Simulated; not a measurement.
# 1T-SnBr2 monolayer in a perpendicular field

What dipole does a perpendicular field induce in the 1T-SnBr2 monolayer, and does the gap follow? A positive field points along +c.

Method: plane-wave DFT, PBE-D3(BJ), built-in PAW, in the first sound run; inputs show where later runs differ.

Report form: the programs' logs are mostly left out.

## (1) Set-up

The cell holds 3 atoms: 2 Br and 1 Sn. Its edges and angles: a = 3.534 Å, b = 3.534 Å, c = 37.027 Å, α = 90.0°, β = 90.0°, γ = 120.0°. Vacuum lies along c.

## (2) Relaxation

The starting cell is a guess, so the in-plane lattice and the atoms are relaxed first, with the slab cut off from its images along the normal.

Contents of input.yaml:

```yaml
crystal:
  lattice:
    - [3.534353, 0.0, 0.0]
    - [-1.7671765, 3.0608394839, 0.0]
    - [0.0, 0.0, 37.026718713]
  atoms:
    - { symbol: Br, position: [0.6666666667, 0.3333333333, 0.4591279106] }
    - { symbol: Sn, position: [0.0, 0.0, 0.5] }
    - { symbol: Br, position: [0.3333333333, 0.6666666667, 0.5408720894] }
  periodic: [true, true, false]
kpoints:
  mp_grid: { grid: [12, 12, 1] }
hamiltonian:
  xc: pbe
  dispersion: d3bj
scf:
  occupations: { method: fermi_dirac, width: 0.05 }
  convergence: { dr2_threshold: 1.0e-09 }
relax:
  f_tol: 0.004
  max_steps: 90
  cell: {}
output:
  write_potential: true
  write_density: true
  volumetric_format: npy
```

Run with:

```console
> dft run input.yaml --threads 4 --pin off --max-ram 6144MiB --backend cpu --events-out ev --progress --plain --runs-dir out
```

Elapsed: 25 s, on 4 threads of Intel Xeon Platinum 8488C (Sapphire Rapids), shared host; peak memory 0.96 GiB; 92 s of CPU time.

Relaxation path:

| step | energy less that of the first step (eV) | largest force component (eV/Å) | volume (Å³) |
| --- | --- | --- | --- |
| 1 | 0.0000 | 5.5915 | 400.56 |
| 2 | -2.0873 | 3.1384 | 411.18 |
| 3 | -3.3802 | 0.7768 | 441.11 |
| 4 | -3.7227 | 0.2080 | 483.01 |
| 5 | -3.8778 | 0.0373 | 526.94 |
| 6 | -3.9156 | 0.0988 | 563.34 |
| 7 | -3.9172 | 0.0599 | 565.24 |
| 8 | -3.9181 | 0.0034 | 565.68 |
| 9* | -3.9530 | 0.0055 | 565.68 |
| 10 | -3.9630 | 0.0027 | 582.50 |
| 11 | -3.9646 | 0.0011 | 592.96 |
| 12* | -3.9651 | 0.0012 | 592.96 |

Relaxation steps marked * repeat the geometry before them on a plane-wave basis chosen anew for their cell, so energy and pressure can jump there.

The run keeps the 12 symmetry operations that it works with, so distortions that break them were not tested.

| cell as run | before | after | change |
| --- | --- | --- | --- |
| a (Å) | 3.534 | 4.300 | +21.7 % |
| b (Å) | 3.534 | 4.300 | +21.7 % |

The atoms that moved most (Å, along periodic axes as changes of fractional coordinates times the final cell, across vacuum about the mean position):

| atom | dx | dy | dz | length |
| --- | --- | --- | --- | --- |
| Br1 | 0.000 | 0.000 | -0.185 | 0.185 |
| Br3 | 0.000 | 0.000 | 0.185 | 0.185 |

The relaxed structure:

```cif
data_structure
_symmetry_space_group_name_H-M 'P 1'
_symmetry_Int_Tables_number 1
_cell_length_a 4.3002
_cell_length_b 4.3002
_cell_length_c 37.0267
_cell_angle_alpha 90.000
_cell_angle_beta 90.000
_cell_angle_gamma 120.000
_cell_volume 592.96
loop_
_atom_site_label
_atom_site_type_symbol
_atom_site_fract_x
_atom_site_fract_y
_atom_site_fract_z
_atom_site_occupancy
Br1 Br 0.66667 0.33333 0.45412 1
Sn2 Sn 0.00000 0.00000 0.50000 1
Br3 Br 0.33333 0.66667 0.54588 1
```

Numbers from this step:

| Item | Value |
| --- | --- |
| gap on the k-mesh | 2.271 eV |

The lattice constant a goes from 3.534 to 4.300 Å.

## (3) Atoms held, field 0

A sawtooth potential applies the field, turning back in the middle of the vacuum. With the dipole correction the typed value is the field outside the slab. The induced dipole is small, so the SCF threshold is tight.

The cell differs from the one that the last finished run ended in (c 37.027 → 21.397 Å).

Contents of input.yaml:

```yaml
crystal:
  lattice:
    - [4.3002096491, 0.0, 0.0]
    - [-2.1501048246, 3.7240907977, 0.0]
    - [0.0, 0.0, 21.3973415205]
  atoms:
    - { symbol: Br, position: [0.6666666667, 0.3333333333, 0.4206129996] }
    - { symbol: Sn, position: [0.0, 0.0, 0.5] }
    - { symbol: Br, position: [0.3333333333, 0.6666666667, 0.5793870004] }
kpoints:
  mp_grid: { grid: [18, 18, 1] }
  band_path:
    path: [[0, 0, 0], [0.5, 0, 0], [0.33333333, 0.33333333, 0], [0, 0, 0]]
    npoints: 16
hamiltonian:
  xc: pbe
  dispersion: d3bj
scf:
  occupations: { method: fermi_dirac, width: 0.02585 }
  convergence: { dr2_threshold: 1.0e-10 }
efield:
  axis: 3
  dipole_correction: true
  ramp_position: 0.97
  ramp_width: 0.06
  amplitude: 0
output:
  dos: { projected: true, e_range: [-6, 5] }
  bader: true
  write_potential: true
  write_density: true
  volumetric_format: npy
  elf: true
```

Run time: 11 s. Hardware: 4 threads; peak memory 0.76 GiB.

This step gave:

| Quantity | Value |
| --- | --- |
| dipole along the normal | 9.33e-7 e·Å |
| gap along the path | 2.271 eV |
| smallest direct gap along the path | 2.710 eV |
| ionisation energy, upper face | 6.478 eV |
| electron affinity, upper face | 4.207 eV |
| gap, the smaller of path and mesh | 2.271 eV |

Running mean over a fixed 2.5 Å (it still follows the layers) of the planar mean; the ramp of the sawtooth is left out. Electron's electrostatic potential energy less the Fermi level against z:

| z (Å) | electron's electrostatic potential energy less the Fermi level (eV) |
| --- | --- |
| 3.0 | 5.29 |
| 3.5 | 5.29 |
| 4.0 | 5.29 |
| 4.5 | 5.29 |
| 5.0 | 5.29 |
| 5.5 | 5.29 |
| 6.0 | 5.28 |
| 6.5 | 5.20 |
| 7.0 | 4.86 |
| 7.5 | 3.43 |
| 8.0 | 1.19 |
| 8.5 | -0.595 |
| 9.0 | -1.99 |
| 9.5 | -2.93 |
| 10.0 | -2.90 |
| 10.5 | -2.15 |
| 11.0 | -2.29 |
| 11.5 | -2.99 |
| 12.0 | -2.80 |
| 12.5 | -1.72 |
| 13.0 | -0.290 |
| 13.5 | 1.66 |
| 14.0 | 3.83 |
| 14.5 | 4.98 |
| 15.0 | 5.23 |
| 15.5 | 5.28 |
| 16.0 | 5.29 |
| 16.5 | 5.29 |
| 17.0 | 5.29 |
| 17.5 | 5.29 |
| 18.0 | 5.29 |

The density of states has structure finer than the step of the table below, so its rows give means over 0.25 eV, whole bins alone (the curve runs from -6 to 3.07 eV). Peaks (eV: height): -3.550: 8.21, -2.750: 21.1, -2.640: 33.7, -1.230: 12.2, 2.790: 5.45.

Density of states against energy, zero at the Fermi level of the run, which the smearing sets inside the gap; means over each step:

energy (eV), density of states (states/eV a cell) and a bar:
```
    -5.00        0.0 
    -4.75        0.2 #
    -4.50        2.8 ######
    -4.25        2.8 ######
    -4.00        2.5 ######
    -3.75        3.8 ########
    -3.50        5.7 #############
    -3.25        2.8 ######
    -3.00        3.1 #######
    -2.75       13.5 ##############################
    -2.50        2.7 ######
    -2.25        0.0 
    -2.00        0.0 
    -1.75        0.0 
    -1.50        2.3 #####
    -1.25        5.4 ############
    -1.00        0.0 
    -0.75        0.0 
    -0.50        0.0 
    -0.25        0.0 
     0.00        0.0 
     0.25        0.0 
     0.50        0.0 
     0.75        0.0 
     1.00        0.0 
     1.25        0.3 #
     1.50        0.4 #
     1.75        1.0 ##
     2.00        2.9 ######
     2.25        2.1 #####
     2.50        3.3 #######
     2.75        4.2 #########
```

Projected DOS per atom over height of the atomic layer and energy from the Fermi level. Layers: Br Sn Br from below.

Ten even steps from '0' (0.00 states/eV) to '9' (3.28 states/eV), each cell a mean:
```
191
161
050
010
000
000
000
000
000
000
434
000
000
707
909
414
525
222
212
000
000
000
```
Columns: height of the atomic layer (Å) from 9 to 12.4; rows upwards: energy from the Fermi level (eV) from -5.96 to 3.04.

The electronic bands at the labelled points (eV, zero at the Fermi level of the run, which the smearing sets inside the gap):

| point | band 11 | band 12 | band 13 | band 14 | band 15 | band 16 | band 17 | band 18 |
| --- | --- | --- | --- | --- | --- | --- | --- | --- |
| Γ | -2.74 | -2.61 | -2.61 | -1.62 | 1.09 | 2.58 | 2.58 | 4.75 |
| halfway | -3.23 | -2.75 | -2.57 | -1.26 | 1.82 | 2.75 | 2.94 | 5.29 |
| M | -3.54 | -2.73 | -2.66 | -1.62 | 1.93 | 3.14 | 3.32 | 5.00 |
| halfway | -3.66 | -2.81 | -2.71 | -1.34 | 2.36 | 2.94 | 3.36 | 5.52 |
| K | -3.94 | -2.79 | -2.79 | -1.18 | 2.76 | 2.76 | 3.45 | 6.57 |
| halfway | -3.12 | -2.84 | -2.64 | -1.19 | 2.33 | 2.39 | 3.07 | 5.58 |
| Γ | -2.74 | -2.61 | -2.61 | -1.62 | 1.09 | 2.58 | 2.58 | 4.75 |

ELF in the ca plane at fractional y = 0.000, with atoms of Sn within 0.2 Å of it. It is the smooth field of the valence electrons, not physical close to the nuclei.

Ten even steps from '0' (0.00) to '9' (0.76), each cell a mean:
```
00000000000000000000244100343100000000000000
00000000000000000000134433432100000000000000
00000000000000001233323444322333100000000000
00000000000000013577752222236776421000000000
00000000000000125799984101269998631000000000
00000000000000125799985101379998641000000000
00000000000000024689863111257987531000000000
00000000000000012455532333224554310000000000
00000000000000000111123444432111000000000000
00000000000000000000134312442100000000000000
00000000000000000000244100243100000000000000
```
Columns run along c (16.0 Å, from fractional 0.09 to 0.83 of the cell), rows up along a (4.3 Å). Atoms in or near the plane, at fractional coordinates: Sn at (0.50, 0.00).

Valence density in the ca plane at fractional y = 0.000, with atoms of Sn within 0.2 Å of it. It is the smooth field of the valence electrons, not physical close to the nuclei.

Ten steps, logarithmic in the rise over the least value, from '0' (0 e/Å³) to '9' (13 e/Å³), each cell a mean:
```
00000000000000000000024798631000000000000000
00000000000000000000013565421000000000000000
00000000000000000000111222211100000000000000
00000000000000000011111111111110000000000000
00000000000000000012211000112211000000000000
00000000000000000012211000112211000000000000
00000000000000000011111100111111000000000000
00000000000000000001111111111110000000000000
00000000000000000000012344211000000000000000
00000000000000000000013677521000000000000000
00000000000000000000025899631000000000000000
```
Columns run along c (16.0 Å, from fractional 0.09 to 0.83 of the cell), rows up along a (4.3 Å). Atoms in or near the plane, at fractional coordinates: Sn at (0.50, 0.00).

Electrostatic potential energy in the ca plane at fractional y = 0.000, with atoms of Sn within 0.2 Å of it. With pseudopotentials it is smooth inside the atoms' cores, unlike the true potential.

Ten even steps from '0' (-14 eV) to '9' (3 eV), each cell a mean:
```
99999999999999999998730699116899999999999999
99999999999999999998851010037899999999999999
99999999999999999998875212468899999999999999
99999999999999999998887766788889999999999999
99999999999999999987788888887789999999999999
99999999999999999987788888887788999999999999
99999999999999999988888777888889999999999999
99999999999999999998876545678899999999999999
99999999999999999999863000157899999999999999
99999999999999999998740264026899999999999999
99999999999999999998730899305899999999999999
```
Columns run along c (16.0 Å, from fractional 0.09 to 0.83 of the cell; values clipped at the 3rd and 97th percentile), rows up along a (4.3 Å). Atoms in or near the plane, at fractional coordinates: Sn at (0.50, 0.00).

The gap is 2.27 eV, with the valence edge 6.48 eV and the conduction edge 4.21 eV under the upper vacuum level.

## (4) Atoms held, field 0.1 V/Å

input.yaml, as its differences from that of step 3:

```diff
@@ -25,6 +25,4 @@
   ramp_width: 0.06
-  amplitude: 0
+  amplitude: 0.1
 output:
-  dos: { projected: true, e_range: [-6, 5] }
-  bader: true
   write_potential: true
@@ -32,2 +30 @@
   volumetric_format: npy
-  elf: true
```

Wall time 6.8 s (4 threads); peak memory 0.73 GiB; 26 s of CPU time.

The dipole is 0.0432 e·Å, and the gap 2.271 eV.

## (5) Single point, field -0.1 V/Å

input.yaml, as its differences from that of step 4:

```diff
@@ -25,3 +25,3 @@
   ramp_width: 0.06
-  amplitude: 0.1
+  amplitude: -0.1
 output:
```

It took 7 s on 4 threads; peak memory 0.73 GiB.

The dipole is -0.0432 e·Å, and the gap 2.271 eV.

## (6) Single point, field 0.2 V/Å

input.yaml, as its differences from that of step 5:

```diff
@@ -25,3 +25,3 @@
   ramp_width: 0.06
-  amplitude: -0.1
+  amplitude: 0.2
 output:
```

Run time: 7 s. Hardware: 4 threads; peak memory 0.73 GiB.

The dipole is 0.0863 e·Å, and the gap 2.271 eV.

## (7) Atoms held, field -0.2 V/Å

input.yaml, as its differences from that of step 6:

```diff
@@ -25,3 +25,3 @@
   ramp_width: 0.06
-  amplitude: 0.2
+  amplitude: -0.2
 output:
```

Wall time 6.8 s (4 threads); peak memory 0.73 GiB; 26 s of CPU time.

The dipole is -0.0863 e·Å, and the gap 2.271 eV.

## (8) Single point, field 0.35 V/Å

input.yaml, as its differences from that of step 7:

```diff
@@ -25,4 +25,6 @@
   ramp_width: 0.06
-  amplitude: -0.2
+  amplitude: 0.35
 output:
+  dos: { projected: true, e_range: [-6, 5] }
+  bader: true
   write_potential: true
@@ -30 +32,2 @@
   volumetric_format: npy
+  elf: true
```

Wall time 11 s (4 threads); peak memory 0.74 GiB.

The dipole is 0.151 e·Å, and the gap 2.270 eV.

## (9) Response, atoms held

This step: plane-wave DFT, PBE-D3(BJ), built-in PAW; response to a field along the normal, atoms held.

The dipoles give the slope, and the difference of two potentials shows where the field is screened.

This step gave:

```yaml
equivalent_conductor_thickness_p_eps_0ae: 4.876 Å
distance_between_the_outer_atoms: 3.397 Å
```

Dipole of the cell against applied field:

| applied field (V/Å) | dipole of the cell (e·Å) |
| --- | --- |
| -0.200 | -0.0863 |
| -0.100 | -0.0432 |
| 0.000 | 9.3e-7 |
| 0.100 | 0.0432 |
| 0.200 | 0.0863 |
| 0.350 | 0.151 |

Local field over the applied field, running mean. From the potentials at -0.1 and 0.1 V/Å; running mean over 2.5 Å. The local field over applied field by z:

z (Å), local field over applied field and a bar:
```
      4.5      0.999 ##############################
      5.0      0.998 ##############################
      5.5      0.993 ##############################
      6.0      0.978 #############################
      6.5      0.939 ############################
      7.0      0.853 #########################
      7.5      0.717 #####################
      8.0      0.556 ###############
      8.5      0.390 ##########
      9.0      0.246 #####
      9.5      0.154 ##
     10.0      0.113 #
     10.5      0.095 
     11.0      0.097 
     11.5      0.119 #
     12.0      0.168 ##
     12.5      0.272 ######
     13.0      0.423 ###########
     13.5      0.590 ################
     14.0      0.748 ######################
     14.5      0.875 ##########################
     15.0      0.951 ############################
     15.5      0.983 #############################
     16.0      0.995 ##############################
     16.5      0.998 ##############################
     17.0      1.000 ##############################
```

Electrons, planar mean, per unit field. The induced electron density by z:

| z (Å) | induced electron density (e/Å³ per V/Å) |
| --- | --- |
| 4.5 | 2.3e-6 |
| 5.0 | 8.1e-6 |
| 5.5 | 2.8e-5 |
| 6.0 | 9.3e-5 |
| 6.5 | 2.9e-4 |
| 7.0 | 8.1e-4 |
| 7.5 | 0.00198 |
| 8.0 | 0.00324 |
| 8.5 | 0.00218 |
| 9.0 | 0.00105 |
| 9.5 | 5.7e-4 |
| 10.0 | -2.1e-4 |
| 10.5 | -3.1e-4 |
| 11.0 | 4.1e-4 |
| 11.5 | 6.9e-5 |
| 12.0 | -6.9e-4 |
| 12.5 | -0.00119 |
| 13.0 | -0.00255 |
| 13.5 | -0.00309 |
| 14.0 | -0.00168 |
| 14.5 | -6.6e-4 |
| 15.0 | -2.3e-4 |
| 15.5 | -7.3e-5 |
| 16.0 | -2.2e-5 |
| 16.5 | -6.2e-6 |
| 17.0 | -1.8e-6 |

The smaller of the gaps on the path and on the k-mesh, counted as 0 under 0.03 eV. The gap stays at 2.27 eV for applied field from -0.2 to 0.35 V/Å.

By hand: between -0.1 and 0.1 V/Å the dipole changes by 0.08631 e·Å, a slope of 0.4315 e·Å²/V. A perfect conductor of thickness t has p = ε₀AEt, so t = 180.95 × 0.4315 / 16.014 = 4.88 Å (e/ε₀ = 180.95 V·Å, A in Å²).

The induced dipole is that of a conductor 4.88 Å thick.

## (10) Relaxing in the field, field 0.1 V/Å

This step: plane-wave DFT, PBE-D3(BJ), built-in PAW.

Now the atoms may follow the field. A weak field makes forces of meV/Å to tens of meV/Å, so the force tolerance is set well below the usual one.

input.yaml, the sections that differ from step 8:

```yaml
kpoints:
  mp_grid: { grid: [12, 12, 1] }
efield:
  axis: 3
  dipole_correction: true
  ramp_position: 0.97
  ramp_width: 0.06
  amplitude: 0.1
relax:
  f_tol: 0.001
  max_steps: 60
output:
  write_potential: true
  write_density: true
  volumetric_format: npy
# crystal, hamiltonian, scf: as in step 8
```

It took 7.4 s on 4 threads; peak memory 0.64 GiB; 28 s of CPU time.

Hardly anything moved in the relaxation; the energy changed by under 0.2 meV an atom.

This step gave:

```
gap on the k-mesh       : 2.271 eV
dipole along the normal : 0.04597 e·Å
```

The relaxation took 4 steps and lowered the energy by 1.4e-4 eV; the largest force on the free atoms ends at 7.8e-5 eV/Å.

The dipole is 0.0460 e·Å, and the gap on the mesh 2.271 eV.

## (11) Relaxing in the field, field -0.1 V/Å

The opposite sign, again from the field-free geometry; the difference of the two cancels what relaxes without a field.

input.yaml, as its differences from that of step 10:

```diff
@@ -22,3 +22,3 @@
   ramp_width: 0.06
-  amplitude: 0.1
+  amplitude: -0.1
 relax:
```

Wall time 5.8 s (4 threads); peak memory 0.63 GiB; 21 s of CPU time.

Hardly anything moved in the relaxation; the energy changed by under 0.2 meV an atom.

This step gave:

```yaml
dipole_along_the_normal: -0.04597 e·Å
```

The relaxation took 3 steps and lowered the energy by 1.4e-4 eV; the largest force on the free atoms ends at 3.5e-5 eV/Å.

The dipole is -0.0460 e·Å, and the gap on the mesh 2.271 eV.

## (12) Response, atoms relaxed

This step: plane-wave DFT, PBE-D3(BJ), built-in PAW; response to a field along the normal, atoms relaxed.

The same analysis on the two relaxed runs holds the ionic part too; their mesh is coarser, so small differences from the held value can come from that.

This step gave:

| Item | Value |
| --- | --- |
| equivalent conductor thickness p/(ε₀AE) | 5.195 Å |

Dipole of the cell against applied field:

| applied field (V/Å) | dipole of the cell (e·Å) |
| --- | --- |
| -0.1000 | -0.0460 |
| 0.1000 | 0.0460 |

Local field over the applied field, running mean. From the potentials at -0.1 and 0.1 V/Å; running mean over 2.5 Å. The local field over applied field by z:

| z (Å) | local field over applied field |
| --- | --- |
| 4.5 | 0.999 |
| 5.0 | 0.998 |
| 5.5 | 0.993 |
| 6.0 | 0.975 |
| 6.5 | 0.924 |
| 7.0 | 0.764 |
| 7.5 | 0.667 |
| 8.0 | 0.666 |
| 8.5 | 0.595 |
| 9.0 | 0.213 |
| 9.5 | 0.194 |
| 10.0 | 0.0322 |
| 10.5 | -0.349 |
| 11.0 | -0.312 |
| 11.5 | 0.116 |
| 12.0 | 0.157 |
| 12.5 | 0.284 |
| 13.0 | 0.632 |
| 13.5 | 0.666 |
| 14.0 | 0.671 |
| 14.5 | 0.809 |
| 15.0 | 0.940 |
| 15.5 | 0.981 |
| 16.0 | 0.994 |
| 16.5 | 0.998 |
| 17.0 | 1.000 |

Electrons, planar mean, per unit field. Table of induced electron density by z:

| z (Å) | induced electron density (e/Å³ per V/Å) |
| --- | --- |
| 4.5 | 2.3e-6 |
| 5.0 | 8.3e-6 |
| 5.5 | 2.9e-5 |
| 6.0 | 1.0e-4 |
| 6.5 | 3.2e-4 |
| 7.0 | 0.00100 |
| 7.5 | 0.00302 |
| 8.0 | 0.00772 |
| 8.5 | 0.00621 |
| 9.0 | 1.8e-4 |
| 9.5 | -0.00835 |
| 10.0 | -0.0295 |
| 10.5 | -0.0433 |
| 11.0 | 0.0548 |
| 11.5 | 0.0229 |
| 12.0 | 0.00544 |
| 12.5 | -7.3e-4 |
| 13.0 | -0.00789 |
| 13.5 | -0.00653 |
| 14.0 | -0.00241 |
| 14.5 | -8.0e-4 |
| 15.0 | -2.5e-4 |
| 15.5 | -7.7e-5 |
| 16.0 | -2.3e-5 |
| 16.5 | -6.3e-6 |
| 17.0 | -1.8e-6 |

The induced dipole is that of a conductor 5.19 Å thick.

(Part 1 of 2 ends here.)

[Logs are printed without paths, hosts, clocks, repeated set-up lines and the standing remarks that a program may print on its own settings, such as how far it seeks lower states.]

[Hosts, paths, dates, database ids (printed as entryN), source tags and the programs' standing remarks are cut or masked in the printed files.]

[Maps of the electrostatic potential energy from the program leave out the sawtooth potential of an applied field or a dipole correction, so their vacuum need not be flat; planar profiles and work functions include it.]

[The density of states shown here was stored with 400 of the rows of the run's finer table, so its peaks can read low, often by over a quarter, or be missed, and its means over a window can be off by a tenth or more.]
